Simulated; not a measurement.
# Al(100) slab, 5 layers: phonon inputs changed

Wanted: the effect of changed and faulty phonon settings on Al(100) slab, 5 layers.

Program: an electronic-structure code. Level of theory: DFT LDA, scalar-relativistic, plane waves, PAW; PAW set soft_1. Results are calculated unless marked as measured.

**1. The structure**

The cell holds 5 atoms: 5 Al. Cell: a = 2.749 Å, b = 2.749 Å, c = 39.960 Å, α = 90.0°, β = 90.0°, γ = 90.0°. It derives from Al. Vacuum lies along c.

**2. Zone-centre response**

The cell comes from relaxations at this level that are not shown. The zone centre comes first: it holds the modes that light can see, as far as symmetry allows. No field response is asked, since the mesh shows no gap.

input.yaml reads:

```yaml
crystal:
  lattice:
    - [1.9439128118, 1.9439128118, 0.0]
    - [-1.9439128118, 1.9439128118, 0.0]
    - [0.0, 0.0, 39.96001232]
  atoms:
    - { symbol: Al, position: [0.0, 0.0, 0.1607424992] }
    - { symbol: Al, position: [0.5, 0.5, 0.212979979] }
    - { symbol: Al, position: [0.0, 0.0, 0.2637636824] }
    - { symbol: Al, position: [0.5, 0.5, 0.3145473859] }
    - { symbol: Al, position: [0.0, 0.0, 0.3667848656] }
  periodic: [true, true, false]
kpoints:
  mp_grid: { grid: [12, 12, 1] }
hamiltonian:
  xc: lda
  pseudopotentials: { kind: paw, paw: { folder: soft_1 }, xc_functional: pbe }
scf:
  occupations: { method: methfessel_paxton, width: 0.2 }
output:
  eigenvalues: true
phonons:
  method: dfpt
```

The run is started by

```bash
$ dft run input.yaml --threads 4 --pin off --max-ram 16384MiB --backend cpu --events-out ev --progress --plain --runs-dir out
```

Numbers of over 12 decimals in the logs are rounded to 6 here.

The program printed:

```text
Warning: crystal.symmetry: narrowed to the stabiliser of the run's FFT grids — unitary ops 16 → 8. A phonons.method: dfpt run fills in the rows of the dynamical matrix that it does not solve by its symmetry operations, which is exact only for operations that map its FFT grids onto themselves: filled in by any other, the frequencies could depend on the order in which like atoms are typed, or, by more than the grids' own error, on where the crystal sits among the grids' points. Excluded: 8 operations. The run can therefore solve more perturbations, solve them on more k-points, or both, and cost more. [rest of the remark cut]
Engine: dft, aarch64-unknown-linux-gnu
Pseudopotentials: kind: paw
Pseudopotential: Al, paw, valence charge 3, recommended cutoff 420 eV (normal), soft_1/Al.paw
Functional definition: SPW92
  exchange = slater_x
  correlation = pw_c
Crystal: 5 atoms, lattice volume = 302.002 Å³
Basis set: ecut = 420 eV, 6033 PW (Γ), exchange–correlation on 40×40×540 points (8 copies of the dense FFT grid, shifted against one another)
Bands: 13, of which v1, the nominal top of the filled ones, is band 8 counted from 1 (7 counted from 0)
Symmetry: 16 space group operations
k-points: 43 of 144 (irreducible under 2 space group operations, time reversal used)
Non-local potential: Al, projectors of the file, l = 0: 2, l = 1: 2, l = 2: 1
PAW form: soft (Blöchl's): semilocal exchange-correlation on the pseudo side does not see the compensation charge
PAW frozen core: Al, regenerated for the run's functional, and the local potential with it (the file was generated under x = pbe(κ = 0.804, μ = 0.219515), c = pbe(β = 0.066725))
PAW one-centre angular grid: Al, 110 points (default); XC on 64 Gauss nodes
Initial density: superposition of atomic densities (neutral atoms: chi_scale 0, normalization atom)
Initial wavefunctions: pseudopotential atomic-orbital guess
Functional: x = slater, c = lda
SCF iter   1: F=—  HF=-2564.297548 eV  |F-HF|=—  |Δ(HF+E_count)|=         —  Δρ=1.46e-2  dr2=8.05e0  ethr=3.10e-3  ⟨swp⟩=10.8  Hψ=5959  notcnv=0
preconditioner: auto → LDOS  [metal: Δε(μ)=0.107 eV  Ē_g=7.057 eV  σ=0.200 eV  W_gap=0.41  n_scr=20 (ndim 8)  ℏωp=8.3 eV  f_vac=0.649  D(μ)=1.93/eV (n_scr^D=12)  β→1.0]
SCF iter   2: F=—  HF=-2563.476104 eV  |F-HF|=—  |Δ(HF+E_count)|=   8.21e-1  S|Δr|=    0.00e0  Δρ=8.30e-3  dr2=1.58e0  ethr=3.10e-3  ⟨swp⟩=4.6  Hψ=1639  notcnv=0  defer=25
SCF iter   3: F=—  HF=-2563.340667 eV  |F-HF|=—  |Δ(HF+E_count)|=   1.35e-1  S|Δr|=    0.00e0  Δρ=1.36e-3  dr2=4.36e-2  ethr=3.10e-3  ⟨swp⟩=3.7  Hψ=1202  notcnv=0  defer=26
SCF iter   4: F=—  HF=-2563.334997 eV  |F-HF|=—  |Δ(HF+E_count)|=   5.67e-3  S|Δr|=    0.00e0  Δρ=3.50e-4  dr2=4.82e-4  ethr=2.90e-4  ⟨swp⟩=2.6  Hψ=1140  notcnv=0  defer=22
SCF iter   5: F=—  HF=-2563.335117 eV  |F-HF|=—  |Δ(HF+E_count)|=   1.20e-4  S|Δr|=    0.00e0  Δρ=8.30e-5  dr2=8.26e-5  ethr=3.21e-6  ⟨swp⟩=3.4  Hψ=1184  notcnv=0  defer=22
SCF iter   6: F=—  HF=-2563.335128 eV  |F-HF|=—  |Δ(HF+E_count)|=   1.06e-5  S|Δr|=    0.00e0  Δρ=1.17e-5  dr2=1.14e-6  ethr=5.51e-7  ⟨swp⟩=1.7  Hψ=639  notcnv=0  defer=22
SCF iter   7: F=—  HF=-2563.335119 eV  |F-HF|=—  |Δ(HF+E_count)|=   8.89e-6  S|Δr|=    0.00e0  Δρ=3.05e-6  dr2=9.25e-8  ethr=7.59e-9  ⟨swp⟩=3.5  Hψ=1211  notcnv=0  defer=23
SCF iter   8: F=—  HF=-2563.335119 eV  |F-HF|=—  |Δ(HF+E_count)|=   4.31e-8  S|Δr|=    0.00e0  Δρ=6.93e-7  dr2=1.44e-9  ethr=6.16e-10  ⟨swp⟩=2.7  Hψ=941  notcnv=0  defer=23
SCF iter   9: F=—  HF=-2563.335119 eV  |F-HF|=—  |Δ(HF+E_count)|=   2.62e-8  S|Δr|=    0.00e0  Δρ=9.92e-8  dr2=7.99e-11  ethr=9.60e-12  ⟨swp⟩=3.6  Hψ=1211  notcnv=0  defer=23
SCF iter  10: F=-2563.335119 eV  HF=-2563.335119 eV  |F-HF|=3.04e-10  |Δ(HF+E_count)|=  7.04e-10  S|Δr|=    0.00e0  Δρ=1.51e-8  dr2=7.38e-13  ethr=1.00e-12  ⟨swp⟩=17.3  Hψ=5364  notcnv=0
SCF 1 converged in 10 iterations: F = -2563.335119 eV  dr2 = 7.38e-13
  greatest PAW one-centre occupation: 0.489 electrons in one spin orbital (limit 2), on the Al atom at site 4 (counted from 0), in its partial waves of l = 0
DFPT response loops at Γ: preconditioner auto → none (partly filled bands, converged f_vac=0.663); β = 0.50; Broyden in place of MSR1
SCF converged after 10 iterations
Stability not checked: this state was not tested for a lower state beside it, because cold or Methfessel-Paxton smearing, or corrected tetrahedra, fill the levels in a way that the test cannot read (fill_not_monotonic; see scf.lower_state_search)
Free energy (F): -2563.335119 eV
Harris-Foulkes:  -2563.335119 eV  (|F-HF|=3.04e-10)
Internal energy: -2563.330056 eV  (E = F + TS)
E sigma→0 (E₀):  -2563.333853 eV
Entropy (-TS):   -0.005062 eV (-1.012 meV/atom)
Fermi energy:    -4.385254 eV
--- Per-component energies (eV) ---
  E_band       = -129.127594
  E_kinetic    = 112.562829
  E_local      = -17637.287327  (includes V_loc(G=0)·N_el)
  E_nonlocal   = 54.474962
  E_hartree    = 8753.402120
  E_xc         = -186.129164
  E_vxc        = -146.243480  (∫ρ·V_xc dr)
  E_paw        = -2226.356435  (= ΣΔE_a)
  E_vpaw       = -19.438795  (= ΣTr[D̂ρ^β])
  E_aug_tail   = -0.000020  (compensation charges beyond the density's cutoff)
  E_ewald      = 8565.724395
  E_core_change = 0.278583  (= ΣΔE_core)
  E_smearing   = -0.005062  (= −TS)
  E_closure    = -0.000000  (closes the sum)
  Σ components = -2563.335119   (vs F -2563.335119, Δ=0.00e0)
--- Band table (eV; the first three rows and the last of 43) ---
  k-point 0: bands = [... 4 lower, -8.8194, -6.9246, -3.9063, -1.7023 (-1.7023°), -0.4112 (-0.4182°), 0.2157, 0.6987, 1.2407, ... 1 higher]
  k-point 1: bands = [... 4 lower, -8.6877, -6.7989, -3.7823, -1.5773 (-1.5774°), -0.3131 (-0.3171°), -0.2085 (-0.2116°), 0.3330, 0.6472, ... 1 higher]
  k-point 2: bands = [... 4 lower, -8.2941, -6.4224, -3.4674, -2.5891, -1.8549, -1.1128 (-1.1129°), -0.4625 (-0.4625°), 0.1369, ... 1 higher]
  k-point 42: bands = [... 4 lower, -5.3131, -5.2527, -4.5958, -4.5958, -4.5900, -4.0473, -3.1986, -2.8642, ... 1 higher]
  ° read free of the cell's end (the report's vacuum.weakly_bound_levels)
--- Phonons (Γ-DFPT): 10 representative perturbations + reference, on 43 of 144 k-points (Σ response iterations 33) ---
  ASR residual: 5.976e-5 → 0.000e0 eV/Å²; symmetrization residual: 3.628e-6 eV/Å²
  The last average, over the group as it would stand without the narrowing to the FFT grids, took up to 1.999e-6 eV/Å² of the zone centre's force constants
  ASR residual per site (eV/Å²): 5.98e-5 5.96e-6 1.74e-5 4.72e-6 5.72e-5
  Γ frequencies (cm⁻¹): 0.00 0.00 0.00 58.25 58.25 106.60 106.60 127.58 152.78 152.78 185.00 191.34 191.34 277.95 328.19
  non-analytic LO–TO correction: not included (Born effective charges unavailable; polar crystals: no LO–TO splitting at Γ)
```

Wall time 36 s (4 threads of Arm Neoverse V1, shared host); peak memory 0.91 GiB; 2.3 min of CPU time.

Reading the cycles: dr2 is the Hartree energy of the density residual (eV), the measure of convergence; HF is the Harris–Foulkes estimate of the energy, which meets the free energy F at convergence.

This step gave:

```yaml
gap_on_the_k_mesh: 0 eV
sum_rule_residual_before_enforcement: 5.98e-5 eV/Å²
point_group: 4/mmm
area_per_atom: 1.512 Å²
highest_optical_mode_at_the_zone_centre_no_lo_to_term: 328.2 cm⁻¹
lowest_optical_zone_centre_mode: 58.25 cm⁻¹
```

Patterns of degenerate modes are one choice out of their space. Modes at Γ:

```tsv
mode	frequency (cm⁻¹)	symmetry
1	0.0	acoustic
2	0.0	acoustic
3	0.0	acoustic
4	58.2	Eg
5	58.2	Eg
6	106.6	Eu
7	106.6	Eu
8	127.6	A1g
9	152.8	Eg
10	152.8	Eg
11	185.0	A2u
12	191.3	Eu
13	191.3	Eu
14	277.9	A1g
15	328.2	A2u
```

Displacements in mode 4 (58.2 cm⁻¹), the largest set to 1:
```
Al1  0.03 -1.00  0.00
Al2  0.02 -0.58  0.00
Al3  0.00  0.00  0.00
Al4 -0.02  0.58  0.00
Al5 -0.03  1.00  0.00
```

Displacements in mode 15 (328.2 cm⁻¹), the largest set to 1:
```
Al1  0.00  0.00  0.33
Al2  0.00  0.00 -0.83
Al3  0.00  0.00  1.00
Al4  0.00  0.00 -0.83
Al5  0.00  0.00  0.33
```

Before it was imposed, the acoustic sum rule was missed by 6.0e-5 eV/Å². Small misses are needed for a sound result but don't prove that mesh and cutoff are converged. The lowest optical mode is real, 58.2 cm⁻¹.

**3. Phonons on a q mesh**

Stability and thermal properties need the whole zone. Linear response on a 4×4×1 q mesh gives force constants as far as a supercell of that size would.

input.yaml, as its differences from that of step 2:

```diff
@@ -23 +23,6 @@
   method: dfpt
+  qmesh: [4, 4, 1]
+  temperatures: { t_max: 1000, t_step: 50 }
+  qpath:
+    path: [[0.0, 0.0, 0.0], [0.0, 0.5, 0.0], [0.5, 0.5, 0.0], [0.0, 0.0, 0.0]]
+    npoints: 10
```

The program printed:

```text
[...]
Crystal: 5 atoms, lattice volume = 302.002 Å³
Basis set: ecut = 420 eV, 6033 PW (Γ), exchange–correlation on 40×40×540 points (8 copies of the dense FFT grid, shifted against one another)
Bands: 13, of which v1, the nominal top of the filled ones, is band 8 counted from 1 (7 counted from 0)
Symmetry: 16 space group operations
k-points: 28 of 144 (irreducible under 8 space group operations)
[...]
SCF iter   1: F=—  HF=-2564.297651 eV  |F-HF|=—  |Δ(HF+E_count)|=         —  Δρ=1.46e-2  dr2=8.03e0  ethr=3.10e-3  ⟨swp⟩=11.0  Hψ=3920  notcnv=0
[...]
SCF iter  10: F=-2563.335119 eV  HF=-2563.335119 eV  |F-HF|=1.49e-10  |Δ(HF+E_count)|=  8.93e-10  S|Δr|=    0.00e0  Δρ=1.44e-8  dr2=8.02e-13  ethr=1.00e-12  ⟨swp⟩=17.9  Hψ=3572  notcnv=0
SCF 1 converged in 10 iterations: F = -2563.335119 eV  dr2 = 8.02e-13
[...]
phonons: the bands overlap, so this run is a metal and interpolates without the dipole-dipole term. If the crystal is really an insulator or semiconductor, its LO-TO splitting is missing
NSCF: frozen V_eff on 28 k-points
[...]
DFPT response loops at q = (0, 0, 0) (fractional): preconditioner auto → none (partly filled bands, converged f_vac=0.663); β = 0.50; Broyden in place of MSR1
[...]
SCF converged after 10 iterations
[...]
Free energy (F): -2563.335119 eV
[...]
Internal energy: -2563.330056 eV  (E = F + TS)
E sigma→0 (E₀):  -2563.333853 eV
Entropy (-TS):   -0.005062 eV (-1.012 meV/atom)
Fermi energy:    -4.385254 eV
[...]
--- Band table (eV; the first three rows and the last of 28) ---
  k-point 0: bands = [... 4 lower, -8.8194, -6.9246, -3.9063, -1.7023 (-1.7023°), -0.4112 (-0.4182°), 0.2156, 0.6984, 1.2403, ... 1 higher]
  k-point 1: bands = [... 4 lower, -8.6877, -6.7989, -3.7823, -1.5773 (-1.5774°), -0.3131 (-0.3171°), -0.2085 (-0.2116°), 0.3329, 0.6471, ... 1 higher]
  k-point 2: bands = [... 4 lower, -8.2941, -6.4224, -3.4674, -2.5891, -1.8549, -1.1128 (-1.1129°), -0.4625 (-0.4625°), 0.1368, ... 1 higher]
  k-point 27: bands = [... 4 lower, -5.3131, -5.2527, -4.5958, -4.5958, -4.5900, -4.0473, -3.1986, -2.8642, ... 1 higher]
  ° read free of the cell's end (the report's vacuum.weakly_bound_levels)
--- Phonons (Γ-DFPT): 10 representative perturbations + reference (Σ response iterations 33) ---
  ASR residual: 6.271e-5 → 0.000e0 eV/Å²; symmetrization residual: 5.722e-7 eV/Å²
[...]
ASR residual per site (eV/Å²): 6.27e-5 2.73e-6 2.85e-5 4.11e-6 6.19e-5
[...]
--- Phonons (arbitrary-q DFPT): 6 irreducible q on the 4×4×1 mesh ---
  q = [0.0000, 0.0000, 0.0000] (star 1, of the zone-centre solve; hermiticity 1.91e-7, symmetrization 5.93e-16, taken by the last average 2.35e-7): -0.00 0.00 0.00 58.25 58.25 106.60 106.60 127.58 152.78 152.78 185.00 191.34 191.34 277.95 328.19
  q = [0.0000, 0.2500, 0.0000] (star 4, 10 solved perturbations in 1140 linear systems a pass and spin channel, the states on 144 of 144 k-point pairs; hermiticity 1.05e-7, symmetrization 8.89e-10, taken by the last average 1.88e-7): 73.67 76.99 95.42 117.32 118.74 144.60 157.72 173.86 191.82 212.90 216.47 249.40 254.05 286.99 297.33
[...]
q = [0.2500, 0.2500, 0.0000] (star 4, 15 solved perturbations on 78 of 144 k-point pairs; hermiticity 1.18e-7, symmetrization 6.89e-10, taken by the last average 1.37e-7): 122.56 133.81 154.13 163.19 181.14 181.45 209.55 213.03 223.08 253.39 255.51 259.17 261.89 286.63 295.64
[...]
sum rule: each row above includes the acoustic sum rule's correction from the zone centre's row sums; it moved no ω² by more than (0.80 cm⁻¹)²
  mesh force constants: q→R imaginary residual 1.86e-18; ASR residual 6.271e-5 → 0.000e0 eV/Å²; symmetrization residual 8.882e-16 eV/Å²
  interpolated dispersion: 31 rows × 15 modes
  density of states and harmonic sums: on the 24×24×1 q-mesh, interpolated from the force constants of a 4×4×1 supercell (no non-analytic term)
  largest difference from the sums on the solved wave vectors: F 3.87e-2 eV, S 5.44e-5 and C_V 1.57e-5 eV/K
  zero-point energy: 0.192244 eV/cell   skipped modes (ω ≤ 0): 3   left out of the sums: 3.47e-4 of the cell's modes: C_V's classical limit lies that fraction below 3 k_B per atom; for a crystal, a wire or a layer, F and S can be off by more, and a phonons.interpolated_qmesh denser along its periods is the remedy for the sampling
```

Wall time 5.6 min (4 threads); peak memory 1.4 GiB; 22 min of CPU time.

This step gave:

```yaml
sum_rule_residual_before_enforcement: 6.27e-5 eV/Å²
lowest_frequency_on_the_path: 0 cm⁻¹
highest_frequency_on_the_path_or_at_a_solved_wavevector: 333.1 cm⁻¹
mean_frequency: 206.8 cm⁻¹
lowest_mode_on_the_q_mesh_acoustic_modes_at_gamma_apart: 58.25 cm⁻¹
zero_point_energy_per_atom: 38.45 meV
heat_capacity_at_300_k: 22.80 J/(mol atoms K)
vibrational_entropy_at_300_k: 28.13 J/(mol atoms K)
```

Frequencies (cm⁻¹) solved at each irreducible wavevector; negative means imaginary. Frequencies by wavevector, by row:

```tsv
q in reciprocal lattice units	star	mode 1	mode 2	mode 3	mode 4	mode 13	mode 14	mode 15
0 0 0	1	0	0	0	58.2	191.3	277.9	328.2
0 0.25 0	4	73.7	77	95.4	117.3	254.1	287	297.3
0 -0.5 0	2	71.3	74.2	139.9	140.9	323.8	326.1	333
0.25 0.25 0	4	122.6	133.8	154.1	163.2	261.9	286.6	295.6
0.25 -0.5 0	4	152.5	153.4	186	189	318.2	327.2	332.4
-0.5 -0.5 0	1	153	162.7	198.3	208.2	311.7	332	332
```

Symmetry leaves 6 wavevectors to solve. The lowest mode among them, the acoustic zeros apart, lies at Γ and is real, 58.2 cm⁻¹.

(Part 1 of 2 ends here.)

[Logs are printed without paths, hosts, clocks, repeated set-up lines and the standing remarks that a program may print on its own settings, such as how far it seeks lower states.]

[Hosts, paths, dates, database ids (printed as entryN), source tags and the programs' standing remarks are cut or masked in the printed files.]
